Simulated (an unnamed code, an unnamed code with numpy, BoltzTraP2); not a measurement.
## KMgI3 (invented, perovskite type): band edges, effective masses and transport

How do electrons and holes move in KMgI3 (invented, perovskite type)? Find the band edges, their curvature and the transport coefficients against doping.

Program: the unnamed code. Level of theory: DFT PBE, scalar-relativistic, plane waves, PAW. Results are calculated unless marked as measured.

Report form: the programs' logs are mostly left out.

### 1. The structure

Symmetry: Pm-3m, No. 221, cubic system. Conventional cell: a = 5.840 Å, b = 5.840 Å, c = 5.840 Å, α = 90.00°, β = 90.00°, γ = 90.00°. Nearest to K lie 12 I at 4.13 Å. Mg has 6 I at 2.92 Å nearest. Nearest to I lie 2 Mg at 2.92 Å and 4 K at 4.13 Å. Farther neighbours and most contacts between anions are not listed.

Structure file:

```cif
data_structure
_symmetry_space_group_name_H-M 'P 1'
_symmetry_Int_Tables_number 1
_cell_length_a 5.8400
_cell_length_b 5.8400
_cell_length_c 5.8400
_cell_angle_alpha 90.000
_cell_angle_beta 90.000
_cell_angle_gamma 90.000
_cell_volume 199.18
loop_
_atom_site_label
_atom_site_type_symbol
_atom_site_fract_x
_atom_site_fract_y
_atom_site_fract_z
_atom_site_occupancy
K1 K 0.00000 0.00000 0.00000 1
Mg2 Mg 0.50000 0.50000 0.50000 1
I3 I 0.50000 0.50000 0.00000 1
I4 I 0.50000 0.00000 0.50000 1
I5 I 0.00000 0.50000 0.50000 1
```

### 2. A first look on a coarse mesh

A coarse mesh with broad smearing shows cheaply whether there is a gap and how far the cell is from rest. The later settings follow from it.

input.yaml reads:

```yaml
crystal:
  lattice:
    - [5.84, 0.0, 0.0]
    - [0.0, 5.84, 0.0]
    - [0.0, 0.0, 5.84]
  atoms:
    - { symbol: K, position: [0.0, 0.0, 0.0] }
    - { symbol: Mg, position: [0.5, 0.5, 0.5] }
    - { symbol: I, position: [0.5, 0.5, 0.0] }
    - { symbol: I, position: [0.5, 0.0, 0.5] }
    - { symbol: I, position: [0.0, 0.5, 0.5] }
kpoints:
  mp_grid: { grid: [4, 4, 4] }
hamiltonian:
  xc: pbe
scf:
  occupations: { method: gaussian, width: 0.1 }
output:
  forces: true
  stress: true
  eigenvalues: true
```

On the command line:

```
> dft run input.yaml --threads 4 --pin off --max-ram 9216MiB --backend cpu --events-out ev --progress --plain --runs-dir out
```

Wall time 0.56 s (4 threads of AMD EPYC 9R45, shared host); peak memory 0.58 GiB; 1.8 s of CPU time.

This step gave:

| Quantity | Value |
| --- | --- |
| free energy | -26006.0094 eV |
| pressure | 0.1420 GPa |
| energy per atom | -5201.2019 eV |
| volume per atom | 39.84 Å³ |
| VBM k | -0.5, -0.5, -0.5 |
| CBM k | 0, 0, 0 |
| gap on the ground-state mesh | 1.204 eV |
| direct gap on the ground-state mesh | 1.698 eV |

The cell starts near rest (0.1 GPa), and the mesh shows a gap of 1.20 eV.

### 3. Relaxing the structure

Band edges move by tens of meV for each per cent of volume, so cell and ions are relaxed before anything is read from the bands.

input.yaml, the sections that differ from step 2:

```yaml
kpoints:
  mp_grid: { grid: [6, 6, 6] }
scf:
  occupations: { method: gaussian, width: 0.02 }
relax:
  adjacent_minimum: "off"
  f_tol: 0.005
  max_steps: 80
  cell: { stress_tol: 0.05 }
# crystal, hamiltonian, output: as in step 2
```

The job ended after 3.7 s (4 threads; peak memory 0.66 GiB; 13 s of CPU time).

Relaxation path:

```csv
step,energy less that of the first step (eV),largest force component (eV/Å),pressure (GPa),volume (Å³)
1,0.0000,0.0000,0.14,199.18
2,-0.0004,0.0000,0.07,199.93
3,-0.0006,0.0000,0.00,200.64
4*,-0.0006,0.0000,0.00,200.64
```

Relaxation steps marked * repeat the geometry before them on a plane-wave basis chosen anew for their cell, so energy and pressure can jump there.

Forces are held to the 48 operations that the run works with; a distortion that breaks them can't arise in this run.

| conventional cell, symmetrised | before | after | change |
| --- | --- | --- | --- |
| a (Å) | 5.840 | 5.854 | +0.2 % |
| b (Å) | 5.840 | 5.854 | +0.2 % |
| c (Å) | 5.840 | 5.854 | +0.2 % |
| volume (Å³/atom) | 39.84 | 40.13 | +0.7 % |

The relaxed structure:

```xyz
5
Lattice="5.8543 0.0000 0.0000 0.0000 5.8543 0.0000 0.0000 0.0000 5.8543" Properties=species:S:1:pos:R:3 pbc="T T T"
K     0.0000    0.0000    0.0000
Mg    2.9271    2.9271    2.9271
I     2.9271    2.9271    0.0000
I     2.9271    0.0000    2.9271
I     0.0000    2.9271    2.9271
```

Numbers from this step:

| Property | Result |
| --- | --- |
| free energy | -26006.0108 eV |
| pressure | 6.61e-4 GPa |
| energy per atom | -5201.2022 eV |
| volume per atom | 40.13 Å³ |
| gap on the ground-state mesh | 1.193 eV |
| direct gap on the ground-state mesh | 1.682 eV |

### 4. Tighter thresholds

The runs that follow take small differences, which need a base closer to rest than an ordinary relaxation gives.

input.yaml reads:

```yaml
crystal:
  lattice:
    - [5.8542823925, 0.0, 0.0]
    - [0.0, 5.8542823925, 0.0]
    - [0.0, 0.0, 5.8542823925]
  atoms:
    - { symbol: K, position: [0.0, 0.0, 0.0] }
    - { symbol: Mg, position: [0.5, 0.5, 0.5] }
    - { symbol: I, position: [0.5, 0.5, 0.0] }
    - { symbol: I, position: [0.5, 0.0, 0.5] }
    - { symbol: I, position: [0.0, 0.5, 0.5] }
kpoints:
  mp_grid: { grid: [6, 6, 6] }
hamiltonian:
  xc: pbe
scf:
  occupations: { method: fixed }
output:
  forces: true
  stress: true
  eigenvalues: true
relax:
  adjacent_minimum: "off"
  f_tol: 0.001
  max_steps: 60
  cell: { stress_tol: 0.01 }
```

Wall time 2 s (4 threads); peak memory 0.65 GiB; 7.2 s of CPU time.

Little changed from the start: no atom moved by 0.005 Å and no cell edge by 0.1 %.

### 5. Bands over the whole zone

A mesh of 8×8×8 points at fixed density shows where the extrema lie and feeds the interpolation.

input.yaml, the sections that differ from step 4:

```yaml
kpoints:
  mp_grid: { grid: [6, 6, 6] }
  band_path:
    path:
      - [[0.0, 0.0, 0.0], [0.0, 0.5, 0.0], [0.5, 0.5, 0.0], [0.0, 0.0, 0.0], [0.5, 0.5, 0.5], [0.0, 0.5, 0.0]]
      - [[0.5, 0.5, 0.5], [0.5, 0.5, 0.0]]
    npoints: 8
scf:
  occupations: { method: gaussian, width: 0.01 }
  n_extra_bands: 11
output:
  eigenvalues: true
  boltztrap: { nscf_kmesh: [8, 8, 8] }
checkpoint:
  read: start.run
  write: ck
  compress: false
  write_wavefunctions: false
  write_every: 100000
# crystal, hamiltonian: as in step 4
# relax: removed
```

It took 2.5 s on 4 threads; peak memory 0.63 GiB.

This step gave:

```yaml
free_energy: -26006.0107 eV
energy_per_atom: -5201.2021 eV
```

Electronic bands along the path, in eV, zero at the Fermi level of the run; v1 is the highest filled band, c1 the lowest empty one:

| point | v4 | v3 | v2 | v1 | c1 | c2 | c3 | c4 |
| --- | --- | --- | --- | --- | --- | --- | --- | --- |
| Γ | -1.41 | -1.09 | -1.09 | -1.09 | 0.60 | 2.76 | 4.47 | 4.47 |
| halfway | -1.59 | -1.53 | -1.19 | -1.19 | 1.52 | 3.43 | 4.72 | 4.77 |
| X | -1.84 | -1.64 | -1.23 | -1.23 | 2.76 | 4.23 | 4.48 | 5.20 |
| halfway | -1.85 | -1.52 | -1.39 | -0.99 | 3.17 | 4.44 | 5.08 | 5.19 |
| M | -1.85 | -1.85 | -1.59 | -0.62 | 4.36 | 4.52 | 4.52 | 4.74 |
| halfway | -1.65 | -1.42 | -1.39 | -1.02 | 2.08 | 3.93 | 5.09 | 5.17 |
| Γ | -1.41 | -1.09 | -1.09 | -1.09 | 0.60 | 2.76 | 4.47 | 4.47 |
| halfway | -2.13 | -1.04 | -1.01 | -1.01 | 2.42 | 4.04 | 4.90 | 5.20 |
| R | -1.58 | -0.60 | -0.60 | -0.60 | 3.20 | 3.78 | 3.78 | 3.78 |
| halfway | -1.83 | -1.14 | -1.02 | -0.91 | 3.35 | 4.05 | 4.59 | 4.99 |
| X | -1.84 | -1.64 | -1.23 | -1.23 | 2.76 | 4.23 | 4.48 | 5.20 |
| jump to R | -1.58 | -0.60 | -0.60 | -0.60 | 3.20 | 3.78 | 3.78 | 3.78 |
| halfway | -1.59 | -1.03 | -1.03 | -0.61 | 3.70 | 4.18 | 4.18 | 4.25 |
| M | -1.85 | -1.85 | -1.59 | -0.62 | 4.36 | 4.52 | 4.52 | 4.74 |

On this path the gap is indirect, 1.19 eV, with the valence top at R and the conduction bottom at Γ. The least direct gap is 1.68 eV.

### 6. Curvature at the band edges

The curvature is taken from levels at small steps around each extremum, in 13 directions and at two step lengths.

input.yaml, the sections that differ from step 5:

```yaml
kpoints:
  mp_grid: { grid: [6, 6, 6] }
output:
  eigenvalues: true
  eigenstates:
    kpoints:
      - [0.0, 0.0, 0.0]
      - [0.007453904, 0.0, 0.0]
      - [0.0, 0.007453904, 0.0]
      - [0.0, 0.0, 0.007453904]
      - [0.005270706, 0.005270706, 0.0]
      - [0.005270706, -0.005270706, 0.0]
      - [0.005270706, 0.0, 0.005270706]
      - [0.005270706, 0.0, -0.005270706]
      [... 151 more points cut here ...]
# crystal, hamiltonian, scf, checkpoint: as in step 5
```

Elapsed: 5 s, on 4 threads; peak memory 1 GiB.

This step gave:

```
gap                             : 1.193 eV
least direct gap at the extrema : 1.682 eV
```

Principal masses from central differences at 0.008 and 0.03 1/Å; none where several bands meet, where no mass tensor could be fitted or where the gap at the point is too small for a parabola. Band extrema:

| band | point | k1 | k2 | k3 | valleys in the zone | degeneracy | E - E_VBM (eV) | direct gap there (eV) | m1 (m_e) | m2 (m_e) | m3 (m_e) | DOS mass of one valley (m_e) | conductivity mass (m_e) | non-parabolicity (1/eV) |
| --- | --- | --- | --- | --- | --- | --- | --- | --- | --- | --- | --- | --- | --- | --- |
| conduction | Γ | 0 | 0 | 0 | 1 | 1 | 1.193 | 1.682 | 0.212 | 0.212 | 0.212 | 0.212 | 0.212 | - |
| valence | R | -0.5 | -0.5 | -0.5 | 1 | 3 | 0 | 3.795 | - | - | - | - | - | - |
| valence | Γ | 0 | 0 | 0 | 1 | 3 | -0.4897 | 1.682 | - | - | - | - | - | - |

Cartesian directions of the cell. Directional masses, by row:

```
      band  point  branch from the edge  offset from the edge (eV)  m along 100 (m_e)  m along 010 (m_e)  m along 001 (m_e)  m along 110 (m_e)  m along 101 (m_e)  m along 011 (m_e)  m along 111 (m_e)
conduction      Γ                     1                          0              0.212              0.212              0.212              0.212              0.212              0.212              0.212
   valence      R                     1                          0               22.2               22.2               22.2               1.77               1.77               1.77               1.36
   valence      R                     2                          0              0.554              0.554              0.554              0.779              0.779              0.779               0.69
   valence      R                     3                          0              0.554              0.554              0.554              0.554              0.554              0.554               0.69
   valence      Γ                     1                          0               1.44               1.44               1.44               8.47               8.47               8.47               3.27
   valence      Γ                     2                          0               1.44               1.44               1.44               1.43               1.43               1.43               3.27
   valence      Γ                     3                          0              0.253              0.253              0.253              0.221              0.221              0.221              0.212
```

The band alignment (eV, zero at the valence-band maximum):

|  | energy (eV) |
| --- | --- |
| conduction Γ | 1.19 |
| valence R | 0.00 |
| valence R | 0.00 |
| valence R | 0.00 |
| valence Γ | -0.49 |
| valence Γ | -0.49 |
| valence Γ | -0.49 |

The refined gap is 1.193 eV, within a few meV of the value on the ground-state mesh. The valence top is threefold here, which spin–orbit coupling would split.

### 7. Transport from the interpolated bands

The bands are interpolated by star functions and summed on a fine mesh. With rigid bands and one relaxation time τ, the Seebeck coefficient is free of τ and the conductivities scale with it.

This step: DFT PBE, scalar-relativistic, plane waves, PAW (unnamed code with numpy post-processing).

Numbers from this step:

```yaml
hole_density_of_states_mass_at_300_k: 4.81 m_e, all valleys
electron_density_of_states_mass_at_300_k: 0.216 m_e, all valleys; rough where light
gap_used: 1.193 eV
```

Rigid bands, constant relaxation time; rows that the mesh does not resolve are left out; x, y and z agree. Transport, by row, the first 40 of 45 rows:

| T (K) | doping (cm^-3, + holes) | mu - E_VBM (eV) | S x (uV/K) | sigma/tau x (1/(Ω m s)) | kappa_e/tau x (W/(m K s)) | S² sigma/tau x (W/(m K² s)) | R_H, B along z (cm³/C) | Lorenz number (1e-8 V²/K²) | conductivity mass (m_e) | minority/majority carriers | mean S with tau ~ 1/DOS (uV/K) |
| --- | --- | --- | --- | --- | --- | --- | --- | --- | --- | --- | --- |
| 300 | -1.00e21 | 2.289 | -8.4 | 6.41e19 | 4.62e14 | 4.56e9 | -0.00614 | 2.4 | 0.44 | 9.40e-40 | -2.1 |
| 300 | -3.00e20 | 1.774 | -18.2 | 2.49e19 | 1.79e14 | 8.22e9 | -0.0206 | 2.4 | 0.34 | 1.40e-30 | -5.3 |
| 300 | -1.00e20 | 1.504 | -34.6 | 9.76e18 | 6.93e13 | 1.17e10 | -0.0622 | 2.37 | 0.289 | 1.50e-25 | -20.4 |
| 300 | -3.00e19 | 1.341 | -69.7 | 3.32e18 | 2.25e13 | 1.61e10 | -0.208 | 2.27 | 0.255 | 2.60e-22 | -45.4 |
| 300 | -3.00e18 | 1.208 | -208.7 | 3.66e17 | 2.15e12 | 1.60e10 | -2.1 | 1.96 | 0.231 | 4.60e-19 | -166.5 |
| 300 | -1.00e18 | 1.172 | -296.5 | 1.24e17 | 7.03e11 | 1.09e10 | -6.29 | 1.9 | 0.228 | 5.40e-18 | -250.8 |
| 300 | -1.00e17 | 1.11 | -491.7 | 1.24e16 | 6.96e10 | 3.01e9 | -62.8 | 1.86 | 0.226 | 6.10e-16 | -444.2 |
| 300 | 1.00e17 | 0.2038 | 874 | 2.38e15 | 1.07e10 | 1.82e9 | 51.2 | 1.5 | 1.18 | 6.10e-16 | 852.3 |
| 300 | 1.00e18 | 0.1442 | 675.6 | 2.38e16 | 1.07e11 | 1.09e10 | 5.12 | 1.5 | 1.18 | 6.10e-18 | 653.9 |
| 300 | 3.00e18 | 0.1157 | 581 | 7.15e16 | 3.22e11 | 2.41e10 | 1.71 | 1.5 | 1.18 | 6.80e-19 | 559.3 |
| 300 | 1.00e19 | 0.0843 | 477.2 | 2.38e17 | 1.07e12 | 5.43e10 | 0.512 | 1.5 | 1.18 | 6.10e-20 | 455.9 |
| 300 | 3.00e19 | 0.0552 | 382.7 | 7.14e17 | 3.24e12 | 1.05e11 | 0.17 | 1.51 | 1.18 | 6.50e-21 | 362 |
| 300 | 1.00e20 | 0.0214 | 279.5 | 2.38e18 | 1.10e13 | 1.86e11 | 0.0508 | 1.54 | 1.18 | 5.30e-22 | 260.8 |
| 300 | 3.00e20 | -0.0149 | 186.7 | 7.07e18 | 3.45e13 | 2.46e11 | 0.0168 | 1.63 | 1.2 | 4.30e-23 | 172.1 |
| 300 | 1.00e21 | -0.0754 | 93.4 | 2.24e19 | 1.29e14 | 1.96e11 | 0.00499 | 1.92 | 1.26 | 1.30e-24 | 84.3 |
| 600 | -3.00e20 | 1.768 | -37.8 | 2.46e19 | 3.51e14 | 3.52e10 | -0.0207 | 2.38 | 0.343 | 3.00e-15 | -12.6 |
| 600 | -1.00e20 | 1.495 | -68.6 | 9.59e18 | 1.31e14 | 4.51e10 | -0.0626 | 2.27 | 0.294 | 1.80e-12 | -39.6 |
| 600 | -3.00e19 | 1.324 | -127.5 | 3.21e18 | 4.00e13 | 5.22e10 | -0.209 | 2.08 | 0.263 | 1.60e-10 | -89.4 |
| 600 | -1.00e19 | 1.229 | -202.7 | 1.12e18 | 1.31e13 | 4.61e10 | -0.628 | 1.95 | 0.251 | 3.10e-9 | -159.1 |
| 600 | -3.00e18 | 1.151 | -298.3 | 3.44e17 | 3.89e12 | 3.06e10 | -2.1 | 1.89 | 0.246 | 4.60e-8 | -251.2 |
| 600 | -1.00e18 | 1.09 | -390.4 | 1.15e17 | 1.29e12 | 1.76e10 | -6.29 | 1.87 | 0.244 | 4.50e-7 | -342.2 |
| 600 | -1.00e17 | 0.9691 | -587.7 | 1.16e16 | 1.29e11 | 3.99e9 | -62.9 | 1.86 | 0.244 | 4.70e-5 | -538.9 |
| 600 | 1.00e17 | 0.4534 | 937 | 2.23e15 | 2.08e10 | 1.95e9 | 49.6 | 1.56 | 1.27 | 4.70e-5 | 886.1 |
| 600 | 1.00e18 | 0.3344 | 739.1 | 2.22e16 | 1.90e11 | 1.22e10 | 4.97 | 1.42 | 1.27 | 4.70e-7 | 722 |
| 600 | 3.00e18 | 0.2775 | 644.5 | 6.68e16 | 5.70e11 | 2.77e10 | 1.66 | 1.42 | 1.27 | 5.20e-8 | 627.7 |
| 600 | 1.00e19 | 0.215 | 540.7 | 2.22e17 | 1.90e12 | 6.50e10 | 0.497 | 1.42 | 1.27 | 4.70e-9 | 524 |
| 600 | 3.00e19 | 0.1575 | 446.1 | 6.67e17 | 5.71e12 | 1.33e11 | 0.166 | 1.43 | 1.27 | 5.10e-10 | 429.5 |
| 600 | 1.00e20 | 0.093 | 342.6 | 2.22e18 | 1.92e13 | 2.60e11 | 0.0496 | 1.44 | 1.27 | 4.40e-11 | 326.2 |
| 600 | 3.00e20 | 0.0294 | 248.6 | 6.58e18 | 5.88e13 | 4.07e11 | 0.0164 | 1.49 | 1.28 | 4.30e-12 | 232.8 |
| 600 | 1.00e21 | -0.0576 | 148.3 | 2.12e19 | 2.08e14 | 4.65e11 | 0.00484 | 1.64 | 1.33 | 2.40e-13 | 132.9 |
| 900 | -3.00e20 | 1.76 | -56.3 | 2.44e19 | 5.07e14 | 7.72e10 | -0.0208 | 2.31 | 0.347 | 5.00e-10 | -20.9 |
| 900 | -1.00e20 | 1.48 | -99.6 | 9.39e18 | 1.83e14 | 9.32e10 | -0.0628 | 2.16 | 0.3 | 5.50e-8 | -59.5 |
| 900 | -3.00e19 | 1.295 | -172.3 | 3.08e18 | 5.53e13 | 9.16e10 | -0.21 | 1.99 | 0.274 | 2.00e-6 | -126.5 |
| 900 | -1.00e19 | 1.179 | -255.2 | 1.06e18 | 1.83e13 | 6.94e10 | -0.63 | 1.91 | 0.264 | 2.70e-5 | -206.1 |
| 900 | -3.00e18 | 1.074 | -354.1 | 3.24e17 | 5.53e12 | 4.07e10 | -2.1 | 1.89 | 0.261 | 3.50e-4 | -303.6 |
| 900 | -1.00e18 | 0.9858 | -446.2 | 1.09e17 | 2.00e12 | 2.17e10 | -6.28 | 2.04 | 0.259 | 0.0032 | -396.1 |
| 900 | -1.00e17 | 0.8236 | -560.2 | 1.43e16 | 1.62e12 | 4.48e9 | -46 | 12.6 | - | 0.21 | -572.7 |
| 900 | 1.00e17 | 0.7016 | 58.1 | 5.46e15 | 3.69e12 | 18400000 | -57 | 75.1 | - | 0.21 | -681.7 |
| 900 | 1.00e18 | 0.5409 | 747.4 | 2.11e16 | 1.20e12 | 1.18e10 | 4.08 | 6.35 | 1.34 | 0.0033 | -38.7 |
| 900 | 3.00e18 | 0.4558 | 678.9 | 6.21e16 | 1.10e12 | 2.86e10 | 1.58 | 1.97 | 1.36 | 3.70e-4 | 505 |

Mean of the diagonal. The Seebeck coefficient by p-type doping:

```
p-type doping (cm^-3)  300 K (μV/K)  600 K (μV/K)  900 K (μV/K)
               1.0e17           874           937          58.1
               1.0e18           676           739           747
               3.0e18           581           644           679
               1.0e19           477           541           578
               3.0e19           383           446           484
               1.0e20           280           343           380
               3.0e20           187           249           286
               1.0e21          93.4           148           185
```

[end of part 1 of 2]

[Launcher and loader lines and one remark on files are left out of these logs.]

[Logs are printed without paths, hosts, clocks, repeated set-up lines and the standing remarks that a program may print on its own settings, such as how far it seeks lower states.]

[Hosts, paths, dates, database ids (printed as entryN), source tags and the programs' standing remarks are cut or masked in the printed files.]
